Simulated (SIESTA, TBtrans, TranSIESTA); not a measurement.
# Green-function transport: 5 layers of Ir in Fe(110), on the host's in-plane sites, part 2 of 2

Aim: the magnetoresistance of 5 layers of Ir in Fe(110), on the host's in-plane sites. The current runs along the third cell vector; the first and last atoms are layers of the leads.

SIESTA 5.4.2, TranSIESTA 5.4.2 and TBtrans 5.4.2; PBE, numerical atomic orbitals (SZP), PseudoDojo norm-conserving files converted to PSML; Green functions with half-infinite leads (the session's first sound run).

So far, conductance (G₀): step 4 (T(E) at 0 V, case parallel) 0.388.

## Step 6: Self-consistent junction, 0 V, case antiparallel

This step: PBE, numerical atomic orbitals (SZP), PseudoDojo norm-conserving files converted to PSML; open system by non-equilibrium Green functions (TranSIESTA 5.4.2).

System of this step: 5 layers of Ir in Fe(110), on the host's in-plane sites, antiparallel. The cell holds 18 atoms: 13 Fe and 5 Ir. Its edges and angles: a = 2.830 Å, b = 2.451 Å, c = 38.808 Å, α = 90.0°, β = 90.0°, γ = 54.7°. Regions: left electrode layer, 4 atoms (4 Fe); scattering region, 10 atoms (5 Fe and 5 Ir); right electrode layer, 4 atoms (4 Fe). The structure's axis is c.

Changed here: antiparallel.

DEV.fdf

```
SystemLabel DEV
NumberOfAtoms 18
NumberOfSpecies 2
%block ChemicalSpeciesLabel
  1 26 Fe
  2 77 Ir
%endblock ChemicalSpeciesLabel
LatticeConstant 1.0 Ang
%block LatticeVectors
  2.830000 0.000000 0.000000
  1.415000 2.001112 0.000000
  0.000000 0.000000 38.807831
%endblock LatticeVectors
AtomicCoordinatesFormat Ang
%block AtomicCoordinatesAndAtomicSpecies
  0.000000 0.000000 1.000556 1
  1.415000 0.000000 3.001668 1
  0.000000 0.000000 5.002780 1
  1.415000 0.000000 7.003893 1
  0.000000 0.000000 9.005005 1
  1.415000 0.000000 11.006117 1
  0.000000 0.000000 13.286010 2
  1.415000 0.000000 15.844685 2
  0.000000 0.000000 18.403359 2
  1.415000 0.000000 20.962034 2
  0.000000 0.000000 23.520708 2
  1.415000 0.000000 25.800601 1
  0.000000 0.000000 27.801714 1
  1.415000 0.000000 29.802826 1
  0.000000 0.000000 31.803938 1
  1.415000 0.000000 33.805050 1
  0.000000 0.000000 35.806162 1
  1.415000 0.000000 37.807275 1
%endblock AtomicCoordinatesAndAtomicSpecies
%block DM.InitSpin
  1 2.50
  2 2.50
  3 2.50
  4 2.50
  5 2.50
  6 2.50
  12 -2.50
  13 -2.50
  14 -2.50
  15 -2.50
  16 -2.50
  17 -2.50
  18 -2.50
%endblock DM.InitSpin
XC.Functional GGA
XC.Authors PBE
PAO.BasisSize SZP
PAO.EnergyShift 0.01 Ry
PAO.SplitNorm 0.15
Mesh.Cutoff 300 Ry
ElectronicTemperature 300 K
Spin polarized
MaxSCFIterations 200
SCF.MustConverge true
SCF.DM.Tolerance 0.002
SCF.H.Tolerance 0.03 eV
TS.SCF.DM.Tolerance 0.0001
TS.SCF.H.Tolerance 2.205e-04 Ry
SCF.Mixer.Method Pulay
SCF.Mixer.Weight 0.05
SCF.Mixer.History 10
WriteMullikenPop 1
%block kgrid.MonkhorstPack
  10 0 0 0.0
  0 10 0 0.0
  0 0 2 0.0
%endblock kgrid.MonkhorstPack
%block TS.Elecs
  Left
  Right
%endblock TS.Elecs
%block TS.Elec.Left
  HS ELEC.TSHS
  DM-init bulk
  chemical-potential Left
  semi-inf-direction -A3
  electrode-position 1
  bulk true
  Eta 0.0001 eV
  Out-of-core true
  tbt.Out-of-core false
%endblock TS.Elec.Left
%block TS.Elec.Right
  HS ELECR.TSHS
  DM-init bulk
  chemical-potential Right
  semi-inf-direction +A3
  electrode-position end -1
  bulk true
  Eta 0.0001 eV
  Out-of-core true
  tbt.Out-of-core false
%endblock TS.Elec.Right
%block TS.ChemPots
  Left
  Right
%endblock TS.ChemPots
%block TS.ChemPot.Left
  mu V/2
  contour.eq
    begin
      C-Left
      T-Left
    end
%endblock TS.ChemPot.Left
%block TS.Contour.C-Left
  part circle
  from -120.0 eV + V/2 to -10 kT + V/2
  points 40
  method g-legendre
%endblock TS.Contour.C-Left
%block TS.Contour.T-Left
  part tail
  from prev to inf
  points 10
  method g-fermi
%endblock TS.Contour.T-Left
%block TS.ChemPot.Right
  mu -V/2
  contour.eq
    begin
      C-Right
      T-Right
    end
%endblock TS.ChemPot.Right
%block TS.Contour.C-Right
  part circle
  from -120.0 eV - V/2 to -10 kT - V/2
  points 40
  method g-legendre
%endblock TS.Contour.C-Right
%block TS.Contour.T-Right
  part tail
  from prev to inf
  points 10
  method g-fermi
%endblock TS.Contour.T-Right
TS.Elecs.Neglect.Principal true
TS.Contours.Eq.Pole 2.5 eV
%block TS.Contours.nEq
  neq
%endblock TS.Contours.nEq
%block TS.Contour.nEq.neq
  part line
  from -|V|/2 - 5 kT to |V|/2 + 5 kT
  delta 0.02 eV
  method mid-rule
%endblock TS.Contour.nEq.neq
Diag.ParallelOverK true
SaveElectrostaticPotential true
DM.UseSaveDM true
SolutionMethod transiesta
TS.Voltage 0 eV
TS.SCF.dQ.Converge false
TS.Contours.nEq.Eta 0.005 eV
```

Command:

```bash
$ OMP_NUM_THREADS=1 mpirun -n 4 siesta DEV.fdf > antiparallel.scf0.out
```

Elapsed: 7.1 min, on 4 MPI ranks of Intel Xeon at 2.60GHz (Ice Lake), shared host; peak memory 0.99 GiB.

Numbers from this step:

| Quantity | Value |
| --- | --- |
| orbitals | 234 |
| excess charge of the open region | 0.024 e |

Mulliken moment by atom:

```
atom  Mulliken moment (μB)
 Fe1                  2.14
 Fe2                  2.14
 Fe3                  2.14
 Fe4                  2.15
 Fe5                  2.24
 Fe6                  2.67
 Ir7                  0.14
 Ir8                 -0.08
 Ir9                  0.00
Ir10                  0.08
Ir11                 -0.14
Fe12                 -2.67
Fe13                 -2.22
Fe14                 -2.17
Fe15                 -2.14
Fe16                 -2.14
Fe17                 -2.14
Fe18                 -2.14
```

The open region is not held to a fixed charge; it ends 0.024 electron over neutrality, which is small. The largest force on an atom between the electrode layers and over 3 Å from them is 1.3 eV/Å, so this geometry lies well off its minimum at this level.

## Step 7: T(E) at 0 V, case antiparallel

This step: PBE, numerical atomic orbitals (SZP), PseudoDojo norm-conserving files converted to PSML; open system by non-equilibrium Green functions (TBtrans 5.4.2).

TBT.fdf

```
TS.Voltage 0 eV
%block TBT.k
  18 0 0 0.0
  0 20 0 0.0
  0 0 1 0.0
%endblock TBT.k
%block TBT.Contour.line
  from -1.02 eV to 1.02 eV
  delta 0.04 eV
  method mid-rule
%endblock TBT.Contour.line
TBT.T.Bulk true
TBT.DOS.Gf true
TBT.T.Eig 0
TBT.Elecs.Eta 0.0001 eV
%include DEV.fdf
```

Command:

```bash
$ OMP_NUM_THREADS=1 mpirun -n 4 tbtrans TBT.fdf > antiparallel.tbt0.out
```

It took 61 s on 4 MPI ranks; peak memory 0.28 GiB.

This step gave:

- transmission of spin up: 0.1308
- transmission of spin down: 0.1302
- conductance: 0.1306 G₀
- conductance per area: 1.79e14 S/m²

Each spin. The transmission by energy, zero at the Fermi level:

```
energy (eV)     up   down
     -1.000  0.328  0.327
     -0.920  0.383  0.381
     -0.840  0.390  0.382
     -0.800  0.384  0.379
     -0.720  0.371  0.369
     -0.600  0.352  0.348
     -0.520  0.328  0.327
     -0.440  0.268  0.265
     -0.320  0.227  0.226
     -0.240  0.183  0.189
     -0.160  0.138  0.139
     -0.040  0.123  0.125
      0.000  0.131  0.130
      0.040  0.137  0.138
      0.160  0.132  0.134
      0.240  0.113  0.113
      0.320  0.128  0.129
      0.440  0.147  0.147
      0.520  0.141  0.141
      0.600  0.145  0.146
      0.720  0.188  0.190
      0.800  0.217  0.219
      0.920  0.247  0.253
      1.000  0.260  0.263
```

The conductance is 0.131 G0, 0.34 times that of the case parallel. Per area that is a resistance of 0.00560 Ω µm².

## Step 8: Magnetoresistance

This step: magnetoresistance from the two alignments (SIESTA post-processed).

The two alignments give the magnetoresistance, (G parallel − G antiparallel) / G antiparallel.

This step gave:

- conductance, parallel: 0.3883 G₀
- conductance, antiparallel: 0.1306 G₀
- magnetoresistance: 197.3 %

## Step 9: What came out

```json
{"conductance, parallel": "0.388 G₀", "conductance, antiparallel": "0.131 G₀", "magnetoresistance": "197 %"}
```

What this shows: Turning one lead's moments takes the conductance from 0.388 to 0.131 G0, a magnetoresistance of (0.3883 − 0.1306) / 0.1306 = 197 %. In the case parallel the junction passes 44 % of what the lead's channels allow. Its spin polarisation (up − down)/(up + down) at the Fermi level is 49 %, and it runs from 48 to 55 % within 0.08 eV. The geometry stands as built, unrelaxed; at zero bias the first case bears forces up to 1.3 eV/Å on atoms away from the electrode layers. The transverse mesh and the energy step were not refined, so the conductance is not shown to be converged. TranSIESTA warns that the electrodes have fewer than the 20 k-points along the current that it recommends. The film keeps the host's in-plane lattice and layer stacking, a strained phase that need not be stable. bcc stacking is not the stable structure of Ir, so the film is a hypothetical or metastable phase. Moments are collinear throughout. Spin-orbit coupling is left out. Of the session's 8 records, 1 is not shown: repeated electrode runs and relaxations, cycles of the same form as earlier ones, some side tests of settings, or summaries that rest on unsound runs.

[Logs are printed without paths, hosts, clocks, repeated set-up lines and the standing remarks that a program may print on its own settings, such as how far it seeks lower states.]

[Hosts, paths, dates, database ids (printed as entryN), source tags and the programs' standing remarks are cut or masked in the printed files.]
